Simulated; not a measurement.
# Dielectric response of SrO (110) films, part 2 of 2

How well do thin rocksalt SrO (110) films screen a perpendicular field?

Plane-wave DFT, PBEsol, built-in PAW.

So far, equivalent conductor thickness p/(ε₀AE) (Å): step 6 (response with the atoms held, 10 atoms, units 5) 7.94; step 9 (ions relaxed) 9.90; step 14 (16 atoms, units 8) 11.9.

## Step 15: Relaxing the film, 24 atoms, units 12

This step: plane-wave DFT, PBEsol, built-in PAW.

System of this step: SrO (110), 12 units. The cell holds 24 atoms: 12 Sr and 12 O. Its edges and angles: a = 3.649 Å, b = 5.160 Å, c = 38.068 Å, α = 90.0°, β = 90.0°, γ = 90.0°. It derives from SrO (rocksalt SrO). Vacuum lies along c.

Contents of input.yaml:

```yaml
crystal:
  lattice:
    - [3.64867099, 0.0, 0.0]
    - [0.0, 5.16, 0.0]
    - [0.0, 0.0, 38.0676904501]
  atoms:
    - { symbol: Sr, position: [0.5, 0.5, 0.2364209621] }
    - { symbol: O, position: [0.5, 0.0, 0.2364209621] }
    - { symbol: Sr, position: [0.0, 0.0, 0.2843444235] }
    - { symbol: O, position: [0.0, 0.5, 0.2843444235] }
    - { symbol: Sr, position: [0.5, 0.5, 0.332267885] }
    - { symbol: O, position: [0.5, 0.0, 0.332267885] }
    - { symbol: Sr, position: [0.0, 0.0, 0.3801913464] }
    - { symbol: O, position: [0.0, 0.5, 0.3801913464] }
    - { symbol: Sr, position: [0.5, 0.5, 0.4281148078] }
    - { symbol: O, position: [0.5, 0.0, 0.4281148078] }
    - { symbol: Sr, position: [0.0, 0.0, 0.4760382693] }
    - { symbol: O, position: [0.0, 0.5, 0.4760382693] }
    - { symbol: Sr, position: [0.5, 0.5, 0.5239617307] }
    - { symbol: O, position: [0.5, 0.0, 0.5239617307] }
    - { symbol: Sr, position: [0.0, 0.0, 0.5718851922] }
    - { symbol: O, position: [0.0, 0.5, 0.5718851922] }
    - { symbol: Sr, position: [0.5, 0.5, 0.6198086536] }
    - { symbol: O, position: [0.5, 0.0, 0.6198086536] }
    - { symbol: Sr, position: [0.0, 0.0, 0.667732115] }
    - { symbol: O, position: [0.0, 0.5, 0.667732115] }
    - { symbol: Sr, position: [0.5, 0.5, 0.7156555765] }
    - { symbol: O, position: [0.5, 0.0, 0.7156555765] }
    - { symbol: Sr, position: [0.0, 0.0, 0.7635790379] }
    - { symbol: O, position: [0.0, 0.5, 0.7635790379] }
kpoints:
  mp_grid: { grid: [8, 6, 1] }
hamiltonian:
  xc: pbesol
scf:
  occupations: { method: fixed }
  convergence: { dr2_threshold: 1.0e-09 }
efield:
  axis: 3
  dipole_correction: true
  ramp_position: 0.97
  ramp_width: 0.06
relax:
  f_tol: 0.003
  max_steps: 100
output:
  write_potential: true
  write_density: true
  volumetric_format: npy
```

On the command line:

```sh
$ dft run input.yaml --threads 4 --pin off --max-ram 12288MiB --backend cpu --events-out ev --progress --plain --runs-dir out
```

Wall time 7.1 min (4 threads of Arm Neoverse V1, shared host); peak memory 2.3 GiB.

The steps of the relaxation:

```tsv
step	energy less that of the first step (eV)	largest force component (eV/Å)
1	0.0000	0.9993
2	-0.4771	0.3571
3	-0.4752	0.4996
4	-0.5517	0.0602
5	-0.5595	0.0254
6	-0.5600	0.0031
7	-0.5600	0.0003
```

Relaxation step 3 was tried and not accepted.

The run keeps the 4 symmetry operations that it works with, so distortions that break them were not tested.

The atoms that moved most (Å):

```tsv
atom	dx	dy	dz	length
O24	0.000	0.000	-0.326	0.326
O2	0.000	0.000	0.326	0.326
Sr23	0.000	0.000	-0.212	0.212
Sr1	0.000	0.000	0.212	0.212
O6	0.000	0.000	0.150	0.150
O20	0.000	0.000	-0.150	0.150
Sr19	0.000	0.000	-0.095	0.095
Sr5	0.000	0.000	0.095	0.095
```

Running mean over 1.824 Å of the planar mean; the ramp of the sawtooth is left out. Table of electron's electrostatic potential energy less the highest filled level by z:

z (Å), electron's electrostatic potential energy less the highest filled level (eV) and a bar from the least value:
```
        4       3.25 ##############################
        6       3.24 ##############################
        8       1.05 ########################
       10      -7.66 
       12      -5.42 ######
       14      -6.35 ####
       16      -6.07 ####
       18      -6.06 ####
       20      -6.06 ####
       22      -6.07 ####
       24      -6.29 ####
       26      -5.48 ######
       28      -7.67 
       30       0.60 #######################
       32       3.23 ##############################
       34       3.25 ##############################
```

The relaxation took 7 steps and lowered the energy by 0.56 eV; the largest force on the free atoms ends at 2.7e-4 eV/Å.

The gap is 2.00 eV, with the valence edge 3.25 eV and the conduction edge 1.25 eV under the upper vacuum level.

## Step 16: Comparing the runs

Times are for 4 threads of Arm Neoverse V1, shared host. The series side by side:

```tsv
no.	units	gap by band count (eV)	ionisation energy, upper face (eV)	electron affinity, upper face (eV)	time	memory (GiB)
1	5	1.702	3.106	1.405	84 s	1.00
2	8	1.993	3.245	1.252	2.7 min	1.5
3	12	2.003	3.251	1.247	7.1 min	2.3
```

The runs together. Table of valence density, planar mean by z:

```tsv
z (Å)	5 (e/Å³)	8 (e/Å³)	12 (e/Å³)
5.0	3.0e-5	2.7e-5	2.4e-5
5.5	8.8e-5	7.8e-5	7.1e-5
6.0	2.6e-4	2.3e-4	2.1e-4
6.5	7.6e-4	6.8e-4	6.2e-4
7.0	0.00238	0.00217	0.00195
7.5	0.00894	0.00822	0.00713
8.0	0.0446	0.0413	0.0347
8.5	0.250	0.231	0.203
9.0	0.644	0.612	0.581
9.5	0.606	0.636	0.657
10.0	0.332	0.349	0.352
10.5	0.635	0.642	0.607
11.0	0.634	0.624	0.650
11.5	0.260	0.257	0.287
12.0	0.306	0.256	0.239
12.5	0.683	0.624	0.601
13.0	0.548	0.623	0.647
13.5	0.212	0.280	0.288
14.0	0.397	0.485	0.437
14.5	0.716	0.700	0.708
15.0	0.479	0.379	0.424
15.5	0.384	0.235	0.231
16.0	0.707	0.561	0.552
16.5	0.492	0.672	0.675
17.0	0.130	0.316	0.317
17.5	0.0227	0.409	0.339
18.0	0.00501	0.709	0.698
18.5	0.00148	0.446	0.525
19.0	4.9e-4	0.189	0.236
19.5	1.7e-4	0.416	0.470
20.0	5.7e-5	0.713	0.705
20.5	2.1e-5	0.465	0.384
21.0	6.6e-6	0.433	0.285
21.5	1.2e-6	0.715	0.648
22.0	9.9e-7	0.435	0.599
22.5	0	0.109	0.250
23.0	0	0.0191	0.371
23.5	8.0e-7	0.00429	0.701
24.0	0	0.00126	0.491
24.5	0	4.1e-4	0.275
25.0	9.7e-7	1.4e-4	0.604
```

## Step 17: The relaxed film, single point, 24 atoms, units 12

Contents of input.yaml:

```yaml
crystal:
  lattice:
    - [3.64867099, 0.0, 0.0]
    - [0.0, 5.16, 0.0]
    - [0.0, 0.0, 38.0676904501]
  atoms:
    - { symbol: Sr, position: [0.5, 0.5, 0.2419985522] }
    - { symbol: O, position: [0.5, 0.0, 0.2449749137] }
    - { symbol: Sr, position: [0.0, 0.0, 0.2851962326] }
    - { symbol: O, position: [0.0, 0.5, 0.2831232523] }
    - { symbol: Sr, position: [0.5, 0.5, 0.334750348] }
    - { symbol: O, position: [0.5, 0.0, 0.3362093367] }
    - { symbol: Sr, position: [0.0, 0.0, 0.3814282857] }
    - { symbol: O, position: [0.0, 0.5, 0.3804073483] }
    - { symbol: Sr, position: [0.5, 0.5, 0.4290076005] }
    - { symbol: O, position: [0.5, 0.0, 0.4297316607] }
    - { symbol: Sr, position: [0.0, 0.0, 0.4763344738] }
    - { symbol: O, position: [0.0, 0.5, 0.4757432684] }
    - { symbol: Sr, position: [0.5, 0.5, 0.5236655262] }
    - { symbol: O, position: [0.5, 0.0, 0.5242567311] }
    - { symbol: Sr, position: [0.0, 0.0, 0.5709923992] }
    - { symbol: O, position: [0.0, 0.5, 0.5702683416] }
    - { symbol: Sr, position: [0.5, 0.5, 0.6185717143] }
    - { symbol: O, position: [0.5, 0.0, 0.6195926507] }
    - { symbol: Sr, position: [0.0, 0.0, 0.6652496515] }
    - { symbol: O, position: [0.0, 0.5, 0.6637906649] }
    - { symbol: Sr, position: [0.5, 0.5, 0.7148037667] }
    - { symbol: O, position: [0.5, 0.0, 0.7168767482] }
    - { symbol: Sr, position: [0.0, 0.0, 0.7580014477] }
    - { symbol: O, position: [0.0, 0.5, 0.755025085] }
kpoints:
  mp_grid: { grid: [8, 6, 1] }
hamiltonian:
  xc: pbesol
scf:
  occupations: { method: fixed }
  convergence: { dr2_threshold: 1.0e-09 }
efield:
  axis: 3
  dipole_correction: true
  ramp_position: 0.97
  ramp_width: 0.06
output:
  eigenvalues: true
  dos: { projected: true, e_range: [-7, 7] }
  write_potential: true
  write_density: true
  volumetric_format: npy
checkpoint:
  write: end12.run
  compress: false
  write_wavefunctions: false
```

Run time: 1.7 min. Hardware: 4 threads; peak memory 2.8 GiB.

Running mean over 1.824 Å of the planar mean; the ramp of the sawtooth is left out. The electron's electrostatic potential energy less the highest filled level by z:

```tsv
z (Å)	electron's electrostatic potential energy less the highest filled level (eV)
4	3.25
5	3.25
6	3.24
7	3.12
8	1.05
9	-5.40
10	-7.66
11	-6.02
12	-5.42
13	-6.16
14	-6.35
15	-6.04
16	-6.07
17	-6.24
18	-6.06
19	-6.15
20	-6.06
21	-6.26
22	-6.07
23	-6.04
24	-6.29
25	-6.20
26	-5.48
27	-5.96
28	-7.67
29	-5.58
30	0.604
31	3.09
32	3.23
33	3.25
34	3.25
```

The gap is 2.00 eV, with the valence edge 3.25 eV and the conduction edge 1.25 eV under the upper vacuum level.

## Step 18: Atoms held, 24 atoms, units 12, field 0.05 V/Å

Changes to input.yaml since step 17:

```diff
@@ -36,3 +36,3 @@
   occupations: { method: fixed }
-  convergence: { dr2_threshold: 1.0e-09 }
+  convergence: { dr2_threshold: 1.0e-10 }
 efield:
@@ -42,5 +42,4 @@
   ramp_width: 0.06
+  amplitude: 0.05
 output:
-  eigenvalues: true
-  dos: { projected: true, e_range: [-7, 7] }
   write_potential: true
@@ -48,5 +47 @@
   volumetric_format: npy
-checkpoint:
-  write: end12.run
-  compress: false
-  write_wavefunctions: false
```

Elapsed: 2 min, on 4 threads; peak memory 2.8 GiB.

The dipole is 0.0895 e·Å, and the gap on the mesh 1.709 eV.

## Step 19: Single point, 24 atoms, units 12, field -0.05 V/Å

Changes to input.yaml since step 18:

```diff
@@ -42,3 +42,3 @@
   ramp_width: 0.06
-  amplitude: 0.05
+  amplitude: -0.05
 output:
```

Run time: 2 min. Hardware: 4 threads; peak memory 2.8 GiB; 7.8 min of CPU time.

The dipole is -0.0895 e·Å, and the gap on the mesh 1.708 eV.

## Step 20: Response with the atoms held, 24 atoms, units 12

This step: plane-wave DFT, PBEsol, built-in PAW; response to a field along the normal, atoms held.

Local field over the applied field, running mean. From the potentials at -0.05 and 0.05 V/Å; running mean over 1.824 Å, taken twice. Local field over applied field against z:

z (Å), local field over applied field and a bar from the least value:
```
        5      0.990 ##############################
        6      0.952 #############################
        7      0.818 ########################
        8      0.536 #############
        9      0.257 ###
       10      0.175 
       11      0.242 ##
       12      0.284 ####
       13      0.255 ###
       14      0.244 ###
       15      0.263 ###
       16      0.265 ###
       17      0.254 ###
       18      0.257 ###
       19      0.264 ###
       20      0.258 ###
       21      0.254 ###
       22      0.264 ###
       23      0.264 ###
       24      0.245 ###
       25      0.253 ###
       26      0.283 ####
       27      0.247 ###
       28      0.177 
       29      0.244 ###
       30      0.514 #############
       31      0.803 #######################
       32      0.947 ############################
       33      0.988 ##############################
```

The induced dipole is that of a conductor 17.21 Å thick.

## Step 21: Field on, atoms free, 24 atoms, units 12, field 0.05 V/Å

This step: plane-wave DFT, PBEsol, built-in PAW.

The same pair of relaxations in the field for this thickness.

Changes to input.yaml since step 19:

```diff
@@ -42,3 +42,6 @@
   ramp_width: 0.06
-  amplitude: -0.05
+  amplitude: 0.05
+relax:
+  f_tol: 0.0006
+  max_steps: 70
 output:
```

It took 4.9 min on 4 threads; peak memory 2.3 GiB.

No atom moved by 0.005 Å in the relaxation.

The relaxation took 5 steps and lowered the energy by 5.7e-4 eV; the largest force on the free atoms ends at 5.0e-4 eV/Å.

The dipole is 0.112 e·Å, and the gap on the mesh 1.909 eV.

## Step 22: Field on, atoms free, 24 atoms, units 12, field -0.05 V/Å

Changes to input.yaml since step 21:

```diff
@@ -42,3 +42,3 @@
   ramp_width: 0.06
-  amplitude: 0.05
+  amplitude: -0.05
 relax:
```

The job ended after 4.9 min (4 threads; peak memory 2.3 GiB; 20 min of CPU time).

Hardly anything moved in the relaxation; the energy changed by under 0.2 meV an atom.

The relaxation took 5 steps and lowered the energy by 5.7e-4 eV; the largest force on the free atoms ends at 5.0e-4 eV/Å.

The dipole is -0.112 e·Å, and the gap on the mesh 1.909 eV.

## Step 23: Response with the atoms relaxed, 24 atoms, units 12

This step: plane-wave DFT, PBEsol, built-in PAW; response to a field along the normal, atoms relaxed.

Numbers from this step:

* equivalent conductor thickness p/(ε₀AE): 21.59 Å
* inner field over outer field: 0.07009
* local ε in the middle: 14.27

Local field over the applied field, running mean. From the potentials at -0.05 and 0.05 V/Å; running mean over 1.824 Å, taken twice. Table of local field over applied field by z:

z (Å), local field over applied field and a bar from the least value:
```
        5      0.991 ##############################
        6      0.959 #############################
        7      0.882 ###########################
        8      0.445 ################
        9     -0.130 #
       10     -0.028 ###
       11      0.278 ###########
       12      0.085 ######
       13     -0.091 ##
       14      0.082 ######
       15      0.130 ########
       16      0.017 #####
       17      0.016 #####
       18      0.066 ######
       19      0.073 ######
       20      0.067 ######
       21      0.018 #####
       22      0.010 ####
       23      0.123 #######
       24      0.095 #######
       25     -0.084 ##
       26      0.064 ######
       27      0.277 ###########
       28     -0.007 ####
       29     -0.157 
       30      0.406 ###############
       31      0.870 ###########################
       32      0.956 #############################
       33      0.990 ##############################
```

The induced dipole is that of a conductor 21.59 Å thick.

## Step 24: Electronic ε from the series

This step: plane-wave DFT, PBEsol, built-in PAW; permittivity from the thickness series, atoms held.

Each added layer adds t(1 − 1/ε) to the dipole term, so the slope against thickness gives ε without a choice of where the film ends.

Numbers from this step:

```yaml
slope: 0.7338
intercept_of_the_fit: 2.774 Å
eps_of_the_interior: 3.757
```

Table of equivalent conductor thickness by distance between the outer atoms:

```tsv
distance between the outer atoms (Å)	equivalent conductor thickness (Å)
7.01	7.94
12.44	11.9
19.64	17.2
```

By hand, from the thinnest and the thickest film: slope = (17.206 − 7.939) / (19.643 − 7.007) = 0.733, so ε = 1/(1 − 0.733) = 3.75.

## Step 25: Static ε from the series

This step: plane-wave DFT, PBEsol, built-in PAW; permittivity from the thickness series, atoms relaxed.

The same fit for the relaxed films. The nearer its slope lies to 1, the more ε hangs on small errors.

Numbers from this step:

| Item | Value |
| --- | --- |
| slope | 0.9255 |
| intercept of the fit | 3.411 Å |
| ε of the interior | 13.42 |

Equivalent conductor thickness against distance between the outer atoms:

```tsv
distance between the outer atoms (Å)	equivalent conductor thickness (Å)
7.01	9.90
19.64	21.6
```

By hand, from the thinnest and the thickest film: slope = (21.591 − 9.896) / (19.644 − 7.007) = 0.925, so ε = 1/(1 − 0.925) = 13.4. One nm of such a film has the capacitance of 3.9/13.4 = 0.29 nm of SiO₂ (its equivalent oxide thickness).

## Step 26: A changed input

This step: plane-wave DFT, PBEsol, built-in PAW.

System of this step: SrO (110), 5 units. The cell holds 10 atoms: 5 Sr and 5 O. Its edges and angles: a = 3.649 Å, b = 5.160 Å, c = 25.297 Å, α = 90.0°, β = 90.0°, γ = 90.0°. It derives from SrO (rocksalt SrO). Vacuum lies along c.

A run with a changed input: it repeats the earlier run at 0.05 V/Å, 5 units with scf.n_extra_bands to 16 and kpoints.mp_grid.shift to [0.5, 0.5, 0.0].

Contents of input.yaml:

```yaml
crystal:
  lattice:
    - [3.64867099, 0.0, 0.0]
    - [0.0, 5.16, 0.0]
    - [0.0, 0.0, 25.2973419818]
  atoms:
    - { symbol: Sr, position: [0.5, 0.5, 0.3615128791] }
    - { symbol: O, position: [0.5, 0.0, 0.3649165741] }
    - { symbol: Sr, position: [0.0, 0.0, 0.426464398] }
    - { symbol: O, position: [0.0, 0.5, 0.4248371372] }
    - { symbol: Sr, position: [0.5, 0.5, 0.4999999995] }
    - { symbol: O, position: [0.5, 0.0, 0.5000000005] }
    - { symbol: Sr, position: [0.0, 0.0, 0.573535603] }
    - { symbol: O, position: [0.0, 0.5, 0.5751628622] }
    - { symbol: Sr, position: [0.5, 0.5, 0.6384871198] }
    - { symbol: O, position: [0.5, 0.0, 0.6350834264] }
kpoints:
  mp_grid: { grid: [8, 6, 1], shift: [0.5, 0.5, 0.0] }
hamiltonian:
  xc: pbesol
scf:
  occupations: { method: fixed }
  convergence: { dr2_threshold: 1.0e-10 }
  n_extra_bands: 16
efield:
  axis: 3
  dipole_correction: true
  ramp_position: 0.97
  ramp_width: 0.06
  amplitude: 0.05
output:
  write_potential: true
  write_density: true
  volumetric_format: npy
```

Wall time 16 s (4 threads); peak memory 0.96 GiB.

Numbers from this step:

* gap on the k-mesh: 1.782 eV
* dipole along the normal: 0.04131 e·Å

```tsv
quantity	this run	earlier run	difference
dipole along the normal (e·Å)	0.04131	0.04130	1.1e-5
gap on the k-mesh (eV)	1.782	1.662	0.12
```

What moves beyond 0.01 in its unit (for the dipole 0.5 % and 5e-5 e·Å): gap on the k-mesh (+0.12 eV).

## Step 27: What came out

```json
{"electronic ε from the thickness series": "3.76", "static ε from the thickness series": "13.4", "local electronic ε, middle of 12 units": "3.82"}
```

In words: The films give an electronic ε of 3.76 and a static ε of 13.4. The slope of the series and the field inside the thickest film give 3.76 and 3.82, in agreement. Ions raise ε from 3.76 to 13.4. The static value rests on two thicknesses alone. The in-plane lattice constants are held at typed bulk values. Semilocal functionals tend to overestimate the electronic ε a little.

[Logs are printed without paths, hosts, clocks, repeated set-up lines and the standing remarks that a program may print on its own settings, such as how far it seeks lower states.]

[Hosts, paths, dates, database ids (printed as entryN), source tags and the programs' standing remarks are cut or masked in the printed files.]

[Maps of the electrostatic potential energy from the program leave out the sawtooth potential of an applied field or a dipole correction, so their vacuum need not be flat; planar profiles and work functions include it.]
